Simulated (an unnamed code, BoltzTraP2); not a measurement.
**Strain and the band edges of ZnGeS2 (invented, CuAu-ordered zincblende type)**

Aim: how do the band edges of ZnGeS2 (invented, CuAu-ordered zincblende type) move and split under small strains? The cell was relaxed beforehand at this level; its volume lies 19.9 % over that of the starting entry.

Program: the unnamed code. Level of theory: DFT LDA, scalar-relativistic, plane waves, PAW. Results are calculated unless marked as measured.

## 1. The structure

The structure is tetragonal, space group P-4m2 (No. 115). The conventional cell has a = 3.857 Å, b = 3.857 Å, c = 5.963 Å, α = 90.00°, β = 90.00°, γ = 90.00°. Nearest to Zn lie 4 S at 2.31 Å. Nearest to Ge lie 4 S at 2.58 Å. Nearest to S lie 2 Zn at 2.31 Å and 2 Ge at 2.58 Å. Farther neighbours and most contacts between anions are not listed.

Structure file:

```cif
data_structure
_symmetry_space_group_name_H-M 'P-4m2'
_symmetry_Int_Tables_number 115
_cell_length_a 3.8566
_cell_length_b 3.8566
_cell_length_c 5.9635
_cell_angle_alpha 90.000
_cell_angle_beta 90.000
_cell_angle_gamma 90.000
_cell_volume 88.70
loop_
_atom_site_label
_atom_site_type_symbol
_atom_site_symmetry_multiplicity
_atom_site_Wyckoff_symbol
_atom_site_fract_x
_atom_site_fract_y
_atom_site_fract_z
_atom_site_occupancy
Zn1 Zn 1 a 0.00000 0.00000 0.00000 1
Ge1 Ge 1 c 0.50000 0.50000 0.50000 1
S1 S 2 g 0.00000 0.50000 0.21348 1
```

## 2. Tighter thresholds

The runs that follow take small differences, which need a base closer to rest than an ordinary relaxation gives.

input.yaml

```yaml
crystal:
  lattice:
    - [3.8566229624, 0.0, 0.0]
    - [0.0, 3.8566229624, 0.0]
    - [0.0, 0.0, 5.9634933753]
  atoms:
    - { symbol: Zn, position: [0.0, 0.0, 0.0] }
    - { symbol: Ge, position: [0.5, 0.5, 0.5] }
    - { symbol: S, position: [0.0, 0.5, 0.2134815413] }
    - { symbol: S, position: [0.5, 0.0, 0.7865184587] }
kpoints:
  mp_grid: { grid: [10, 10, 6] }
hamiltonian:
  xc: lda
scf:
  occupations: { method: fixed }
output:
  forces: true
  stress: true
  eigenvalues: true
relax:
  adjacent_minimum: "off"
  f_tol: 0.001
  max_steps: 60
  cell: { stress_tol: 0.01 }
```

Launch:

```
dft run input.yaml --threads 2 --pin off --max-ram 5120MiB --backend cpu --events-out ev --progress --plain --runs-dir out
```

Numbers of over 12 decimals in the logs are rounded to 6 here.

What it wrote:

```text
Engine: dft, x86_64-unknown-linux-gnu
Pseudopotentials: kind: paw
Pseudopotential: Zn, paw, valence charge 12, recommended cutoff 420 eV (normal), Zn.paw
Pseudopotential: Ge, paw, valence charge 14, recommended cutoff 420 eV (normal), Ge.paw
Pseudopotential: S, paw, valence charge 6, recommended cutoff 420 eV (normal), S.paw
Functional definition: SPW92
  exchange = slater_x
  correlation = pw_c
[...]
F+E_penalty+E_count = -9202.19901352 eV   max|allowed force component| = 1.767e-4 eV/Å   (the final SCF, on the basis selected at the relaxed cell)
  cell:  # Å, volume = 88.6723 Å³
    - [3.855867, 0.0, 0]
    - [0.0, 3.855867, 0.0]
    - [0, 0.0, 5.964086]
  atoms:
    - { symbol: Zn, position: [0, 0.0, 0] }
    - { symbol: Ge, position: [0.5, 0.5, 0.5] }
    - { symbol: S, position: [0, 0.5, 0.213450] }
    - { symbol: S, position: [0.5, 0.0, 0.786550] }
[key lines of the parts left out:]
SCF converged after 5 iterations
Free energy (F): -9202.199014 eV
Fermi energy:    6.304204 eV
P = ⅓ Tr σ = 0.0006 GPa (0.006 kbar)
```

It took 20 s on 2 threads of Intel Xeon 6975P-C (Granite Rapids), shared host; peak memory 0.5 GiB.

Little changed from the start: no atom moved by 0.005 Å and no cell edge by 0.1 %.

This step gave:

```
free energy                         : -9202.1990 eV
pressure                            : 6.06e-4 GPa
energy per atom                     : -2300.5498 eV
volume per atom                     : 22.17 Å³
VBM k                               : 0, 0, -0.5
CBM k                               : -0.5, -0.5, 0
gap on the ground-state mesh        : 0.3143 eV
direct gap on the ground-state mesh : 0.9351 eV
```

## 3. Effective masses

The curvature is taken from levels at small steps around each extremum, in 13 directions and at two step lengths.

input.yaml

```yaml
crystal:
  lattice:
    - [3.8558673643, 0.0, 0.0]
    - [0.0, 3.8558673643, 0.0]
    - [0.0, 0.0, 5.9640862277]
  atoms:
    - { symbol: Zn, position: [0.0, 0.0, 0.0] }
    - { symbol: Ge, position: [0.5, 0.5, 0.5] }
    - { symbol: S, position: [0.0, 0.5, 0.2134495117] }
    - { symbol: S, position: [0.5, 0.0, 0.7865504883] }
kpoints:
  mp_grid: { grid: [10, 10, 6] }
hamiltonian:
  xc: lda
scf:
  occupations: { method: gaussian, width: 0.01 }
  n_extra_bands: 10
output:
  eigenvalues: true
  eigenstates:
    kpoints:
      - [-0.5, -0.5, 0.0]
      - [-0.495090557, -0.5, 0.0]
      - [-0.5, -0.495090557, 0.0]
      - [-0.5, -0.5, 0.00759371]
      - [-0.4965285, -0.4965285, 0.0]
      - [-0.4965285, -0.5034715, 0.0]
      - [-0.4965285, -0.5, 0.005369564]
      - [-0.4965285, -0.5, -0.005369564]
      [... 257 more points cut here ...]
checkpoint:
  read: start.run
  write: ck
  compress: false
  write_wavefunctions: false
  write_every: 100000
```

What it wrote:

```text
[...]
Crystal: 4 atoms, lattice volume = 88.672 Å³
Basis set: ecut = 420 eV, 1755 PW (Γ)
Bands: 29, of which v1, the nominal top of the filled ones, is band 19 counted from 1 (18 counted from 0)
Symmetry: 8 space group operations
[...]
k-points: 84 of 600 (time reversal used)
[...]
--- Band table (eV; the first three rows and the last of 84) ---
  k-point 0: bands = [... 15 lower, 4.0194, 4.0213, 4.6080, 4.6080, 7.4526, 8.2840, 8.6663, 8.6663, ... 6 higher]
  k-point 1: bands = [... 15 lower, 2.9618, 4.4323, 4.4323, 5.0355, 7.4953, 8.3833, 8.8901, 8.8901, ... 6 higher]
  k-point 2: bands = [... 15 lower, 3.0176, 4.0429, 4.0429, 5.8795, 7.4299, 8.6946, 9.2319, 9.3638, ... 6 higher]
  k-point 83: bands = [... 15 lower, 1.8692, 1.8692, 2.2744, 6.2426, 8.2341, 8.2341, 10.0537, 10.6473, ... 6 higher]
[key lines of the parts left out:]
SCF converged after 3 iterations
Free energy (F): -9202.199014 eV
Fermi energy:    6.461252 eV
```

Elapsed: 14 s, on 2 threads; peak memory 0.63 GiB.

Numbers from this step:

* gap: 0.3071 eV
* least direct gap at the extrema: 0.9351 eV

Principal masses from central differences at 0.008 and 0.03 1/Å; none where several bands meet, where no mass tensor could be fitted or where the gap at the point is too small for a parabola. Band extrema:

```
      band             point      k1      k2    k3  valleys in the zone  degeneracy  E - E_VBM (eV)  direct gap there (eV)  m1 (m_e)  m2 (m_e)  m3 (m_e)  DOS mass of one valley (m_e)  conductivity mass (m_e)  non-parabolicity (1/eV)
conduction                 M    -0.5    -0.5     0                    1           2          0.3071                  1.641         -         -         -                             -                        -                        -
conduction                 R       0    -0.5  -0.5                    2           1          0.5018                  2.531     0.231     0.343     0.488                         0.338                    0.323                        -
conduction                 Z       0       0  -0.5                    1           1          0.9279                 0.9351     0.286     0.286     0.352                         0.307                    0.305                        -
   valence  (0.05,0.05,-0.5)  0.0537  0.0537  -0.5                    4           1               0                  1.123     0.239     0.924       2.4                          0.81                    0.528                        -
   valence                 A    -0.5    -0.5  -0.5                    1           1         -0.0688                  1.992     0.282     0.976     0.976                         0.645                    0.536                        -
```

The refined gap is 0.307 eV, 7 meV under the value on the ground-state mesh, which misses an extremum.

## 4. Strained cell: uniform, +0.5 %

Uniform scaling of the cell gives the volume potentials and the stiffness against it.

The cell differs from the one that the last finished run ended in (a 3.856 → 3.875 Å, b 3.856 → 3.875 Å, c 5.964 → 5.994 Å).

input.yaml

```yaml
crystal:
  lattice:
    - [3.8751467012, 0.0, 0.0]
    - [0.0, 3.8751467012, 0.0]
    - [0.0, 0.0, 5.9939066588]
  atoms:
    - { symbol: Zn, position: [0.0, 0.0, 0.0] }
    - { symbol: Ge, position: [0.5, 0.5, 0.5] }
    - { symbol: S, position: [0.0, 0.5, 0.2134495117] }
    - { symbol: S, position: [0.5, 0.0, 0.7865504883] }
kpoints:
  mp_grid: { grid: [8, 8, 6] }
hamiltonian:
  xc: lda
scf:
  occupations: { method: gaussian, width: 0.01 }
  n_extra_bands: 8
output:
  forces: true
  stress: true
  eigenvalues: true
  eigenstates:
    kpoints:
      - [0.5, 0.5, 0.0]
      - [0.0, 0.5, 0.5]
      - [0.5, 0.0, 0.5]
      - [0.0, 0.0, 0.5]
      - [-0.053656823, -0.053656823, 0.5]
      - [-0.053656823, 0.053656823, 0.5]
  write_potential: true
  volumetric_format: npy
relax:
  adjacent_minimum: "off"
  f_tol: 0.002
  max_steps: 30
```

What it wrote:

```text
[...]
k-point 59: bands = [... 15 lower, 1.7617, 1.7617, 2.1599, 6.0322, 8.0446, 8.0446, 9.8606, 10.4641, ... 4 higher]
--- Relaxed structure (2 steps of the walk, 2 accepted, 0 SCFs on fresh bases) ---
  F+E_penalty+E_count = -9202.19503282 eV   max|allowed force component| = 8.342e-4 eV/Å
  atoms:
    - { symbol: Zn, position: [0, 0.0, 0.0] }
    - { symbol: Ge, position: [0.5, 0.5, 0.5] }
    - { symbol: S, position: [0, 0.5, 0.213408] }
    - { symbol: S, position: [0.5, 0.0, 0.786592] }
[key lines of the parts left out:]
SCF converged after 4 iterations
Free energy (F): -9202.195033 eV
Fermi energy:    6.277383 eV
P = ⅓ Tr σ = -0.9410 GPa (-9.410 kbar)
```

It took 11 s on 2 threads; peak memory 0.48 GiB; 20 s of CPU time.

No atom moved by 0.005 Å in the relaxation.

From the run's Fermi level; bands 1 to 19 are filled. Levels at the listed points:

```
     k1       k2   k3  band 17 (eV)  band 18 (eV)  band 19 (eV)  band 20 (eV)  band 21 (eV)  band 22 (eV)
    0.5      0.5    0        -4.177        -3.725        -1.477        0.1894        0.1894         2.285
      0      0.5  0.5        -2.642        -2.428        -2.183        0.3466         2.554         2.973
    0.5        0  0.5        -2.642        -2.428        -2.183        0.3466         2.554         2.973
      0        0  0.5        -2.656        -2.656       -0.1892        0.7749         2.592         2.623
-0.0537  -0.0537  0.5        -2.785        -2.693       -0.1833        0.9658         2.589         2.745
-0.0537   0.0537  0.5        -2.785        -2.693       -0.1833        0.9658         2.589         2.745
```

The pressure is -0.94 GPa.

## 5. Strained cell: uniform, -0.5 %

The same strain reversed: the difference of the two runs gives the linear term.

The cell differs from the one that the last finished run ended in (a 3.875 → 3.837 Å, b 3.875 → 3.837 Å, c 5.994 → 5.934 Å).

Edit input.yaml of step 4 so:

```diff
@@ -2,5 +2,5 @@
   lattice:
-    - [3.8751467012, 0.0, 0.0]
-    - [0.0, 3.8751467012, 0.0]
-    - [0.0, 0.0, 5.9939066588]
+    - [3.8365880275, 0.0, 0.0]
+    - [0.0, 3.8365880275, 0.0]
+    - [0.0, 0.0, 5.9342657966]
   atoms:
```

What it wrote:

```text
[...]
Crystal: 4 atoms, lattice volume = 87.349 Å³
Basis set: ecut = 420 eV, 1739 PW (Γ)
Bands: 27, of which v1, the nominal top of the filled ones, is band 19 counted from 1 (18 counted from 0)
Symmetry: 8 space group operations
[...]
k-points: 60 of 384 (time reversal used)
[...]
k-point 59: bands = [... 15 lower, 1.9788, 1.9788, 2.3911, 6.4577, 8.4266, 8.4266, 10.2494, 10.8342, ... 4 higher]
--- Relaxed structure (2 steps of the walk, 2 accepted, 0 SCFs on fresh bases) ---
  F+E_penalty+E_count = -9202.19490958 eV   max|allowed force component| = 1.221e-3 eV/Å
  atoms:
    - { symbol: Zn, position: [0, 0.0, 0.0] }
    - { symbol: Ge, position: [0.5, 0.5, 0.500000] }
    - { symbol: S, position: [0, 0.5, 0.213504] }
    - { symbol: S, position: [0.5, 0.0, 0.786496] }
[key lines of the parts left out:]
SCF converged after 4 iterations
Free energy (F): -9202.194910 eV
Fermi energy:    6.648603 eV
P = ⅓ Tr σ = 1.0052 GPa (10.052 kbar)
```

It took 8.3 s on 2 threads; peak memory 0.48 GiB; 16 s of CPU time.

Hardly anything moved in the relaxation; the energy changed by under 0.2 meV an atom.

From the run's Fermi level; bands 1 to 19 are filled. Levels at the listed points:

```
     k1       k2   k3  band 17 (eV)  band 18 (eV)  band 19 (eV)  band 20 (eV)  band 21 (eV)  band 22 (eV)
    0.5      0.5    0         -4.31        -3.844        -1.489        0.1242        0.1242         2.234
      0      0.5  0.5        -2.723        -2.485        -2.173        0.3573          2.59          2.99
    0.5        0  0.5        -2.723        -2.485        -2.173        0.3573          2.59          2.99
      0        0  0.5        -2.727        -2.727       -0.1239        0.7799         2.548         2.679
-0.0537  -0.0537  0.5        -2.861        -2.764       -0.1153        0.9797         2.659         2.706
-0.0537   0.0537  0.5        -2.861        -2.764       -0.1153        0.9797         2.659         2.706
```

The pressure is 1.01 GPa.

## 6. Strained cell: along x, +0.5 %

A stretch along x gives the potentials and stresses for that axis.

The cell differs from the one that the last finished run ended in (a 3.837 → 3.875 Å, b 3.837 → 3.856 Å, c 5.934 → 5.964 Å).

Edit input.yaml of step 5 so:

```diff
@@ -2,5 +2,5 @@
   lattice:
-    - [3.8365880275, 0.0, 0.0]
-    - [0.0, 3.8365880275, 0.0]
-    - [0.0, 0.0, 5.9342657966]
+    - [3.8751467012, 0.0, 0.0]
+    - [0.0, 3.8558673643, 0.0]
+    - [0.0, 0.0, 5.9640862277]
   atoms:
```

What it wrote:

```text
[...]
Crystal: 4 atoms, lattice volume = 89.116 Å³
Basis set: ecut = 420 eV, 1763 PW (Γ)
Bands: 27, of which v1, the nominal top of the filled ones, is band 19 counted from 1 (18 counted from 0)
Symmetry: 4 space group operations
[...]
k-points: 100 of 384 (time reversal used)
[...]
--- Relaxed structure (5 steps of the walk, 5 accepted, 0 SCFs on fresh bases) ---
  F+E_penalty+E_count = -9202.19845566 eV   max|allowed force component| = 6.953e-4 eV/Å
  atoms:
    - { symbol: Zn, position: [0, 0, -0.000260667] }
    - { symbol: Ge, position: [0.500000, 0.500000, 0.499709] }
    - { symbol: S, position: [0, 0.500000, 0.213667] }
    - { symbol: S, position: [0.500000, 0, 0.786885] }
[key lines of the parts left out:]
SCF converged after 3 iterations
Free energy (F): -9202.198456 eV
Fermi energy:    6.397122 eV
P = ⅓ Tr σ = -0.2995 GPa (-2.995 kbar)
```

The job ended after 25 s (2 threads; peak memory 0.52 GiB).

No atom moved by 0.005 Å in the relaxation.

From the run's Fermi level; bands 1 to 19 are filled. Levels at the listed points:

```
     k1       k2   k3  band 17 (eV)  band 18 (eV)  band 19 (eV)  band 20 (eV)  band 21 (eV)  band 22 (eV)
    0.5      0.5    0        -4.212        -3.757        -1.473        0.1683        0.1818         2.279
      0      0.5  0.5        -2.687        -2.471        -2.185        0.3574          2.55         2.975
    0.5        0  0.5        -2.664        -2.435        -2.162        0.3718         2.578         2.987
      0        0  0.5        -2.705        -2.663       -0.1683        0.7756         2.563         2.648
-0.0537  -0.0537  0.5        -2.818        -2.716       -0.1605        0.9686         2.602         2.736
-0.0537   0.0537  0.5        -2.818        -2.716       -0.1605        0.9686         2.602         2.736
```

## 7. Strained cell: along x, -0.5 %

The opposite sign, so that central differences cancel the even orders.

The cell differs from the one that the last finished run ended in (a 3.875 → 3.837 Å).

Edit input.yaml of step 6 so:

```diff
@@ -2,3 +2,3 @@
   lattice:
-    - [3.8751467012, 0.0, 0.0]
+    - [3.8365880275, 0.0, 0.0]
     - [0.0, 3.8558673643, 0.0]
```

What it wrote:

```text
[...]
Crystal: 4 atoms, lattice volume = 88.229 Å³
Basis set: ecut = 420 eV, 1739 PW (Γ)
Bands: 27, of which v1, the nominal top of the filled ones, is band 19 counted from 1 (18 counted from 0)
Symmetry: 4 space group operations
[...]
k-points: 100 of 384 (time reversal used)
[...]
k-point 99: bands = [... 15 lower, 1.9016, 1.9119, 2.3108, 6.3013, 8.2731, 8.2968, 10.1059, 10.6892, ... 4 higher]
--- Relaxed structure (5 steps of the walk, 5 accepted, 0 SCFs on fresh bases) ---
  F+E_penalty+E_count = -9202.19844571 eV   max|allowed force component| = 7.950e-4 eV/Å
  atoms:
    - { symbol: Zn, position: [0.0, 0.0, 0.00028112] }
    - { symbol: Ge, position: [0.5, 0.5, 0.500304] }
    - { symbol: S, position: [0.0, 0.5, 0.213225] }
    - { symbol: S, position: [0.5, 0.0, 0.786190] }
[key lines of the parts left out:]
SCF converged after 2 iterations
Free energy (F): -9202.198446 eV
Fermi energy:    6.518521 eV
P = ⅓ Tr σ = 0.3065 GPa (3.065 kbar)
```

It took 25 s on 2 threads; peak memory 0.54 GiB; 49 s of CPU time.

No atom moved by 0.005 Å in the relaxation.

From the run's Fermi level; bands 1 to 19 are filled. Levels at the listed points:

```
     k1       k2   k3  band 17 (eV)  band 18 (eV)  band 19 (eV)  band 20 (eV)  band 21 (eV)  band 22 (eV)
    0.5      0.5    0        -4.256        -3.805        -1.485        0.1396        0.1539         2.249
      0      0.5  0.5         -2.67        -2.434        -2.166        0.3538         2.602         2.998
    0.5        0  0.5        -2.693        -2.471        -2.189        0.3389         2.574         2.982
      0        0  0.5        -2.712        -2.669       -0.1396        0.7892         2.561         2.685
-0.0537  -0.0537  0.5        -2.827        -2.726       -0.1327        0.9867         2.638         2.736
-0.0537   0.0537  0.5        -2.827        -2.726       -0.1327        0.9867         2.638         2.736
```

## 8. Strained cell: along z, +0.5 %

A stretch along z gives the potentials and stresses for that axis.

The cell differs from the one that the last finished run ended in (a 3.837 → 3.856 Å, c 5.964 → 5.994 Å).

Edit input.yaml of step 7 so:

```diff
@@ -2,5 +2,5 @@
   lattice:
-    - [3.8365880275, 0.0, 0.0]
+    - [3.8558673643, 0.0, 0.0]
     - [0.0, 3.8558673643, 0.0]
-    - [0.0, 0.0, 5.9640862277]
+    - [0.0, 0.0, 5.9939066588]
   atoms:
```

What it wrote:

```text
[...]
Crystal: 4 atoms, lattice volume = 89.116 Å³
Basis set: ecut = 420 eV, 1757 PW (Γ)
Bands: 27, of which v1, the nominal top of the filled ones, is band 19 counted from 1 (18 counted from 0)
Symmetry: 8 space group operations
[...]
k-points: 60 of 384 (time reversal used)
[...]
k-point 59: bands = [... 15 lower, 1.8355, 1.8355, 2.2318, 6.1468, 8.1444, 8.1444, 9.9629, 10.5597, ... 4 higher]
--- Relaxed structure (2 steps of the walk, 2 accepted, 0 SCFs on fresh bases) ---
  F+E_penalty+E_count = -9202.19832476 eV   max|allowed force component| = 1.027e-3 eV/Å
  atoms:
    - { symbol: Zn, position: [0, 0.0, 0] }
    - { symbol: Ge, position: [0.5, 0.5, 0.5] }
    - { symbol: S, position: [0, 0.5, 0.213500] }
    - { symbol: S, position: [0.5, 0.0, 0.786500] }
[key lines of the parts left out:]
SCF converged after 4 iterations
Free energy (F): -9202.198325 eV
Fermi energy:    6.397237 eV
P = ⅓ Tr σ = -0.3624 GPa (-3.624 kbar)
```

Elapsed: 8.9 s, on 2 threads; peak memory 0.49 GiB; 17 s of CPU time.

From the run's Fermi level; bands 1 to 19 are filled. Levels at the listed points:

```
     k1       k2   k3  band 17 (eV)  band 18 (eV)  band 19 (eV)  band 20 (eV)  band 21 (eV)  band 22 (eV)
    0.5      0.5    0        -4.221        -3.772         -1.49        0.1614        0.1614         2.257
      0      0.5  0.5        -2.647        -2.428        -2.188        0.3284         2.578         2.982
    0.5        0  0.5        -2.647        -2.428        -2.188        0.3284         2.578         2.982
      0        0  0.5        -2.662        -2.662       -0.1612         0.789         2.586         2.666
-0.0537  -0.0537  0.5        -2.793        -2.703       -0.1562        0.9844         2.627         2.743
-0.0537   0.0537  0.5        -2.793        -2.703       -0.1562        0.9844         2.627         2.743
```

[end of part 1 of 2]

[Launcher and loader lines and one remark on files are left out of these logs.]

[Logs are printed without paths, hosts, clocks, repeated set-up lines and the standing remarks that a program may print on its own settings, such as how far it seeks lower states.]

[Hosts, paths, dates, database ids (printed as entryN), source tags and the programs' standing remarks are cut or masked in the printed files.]
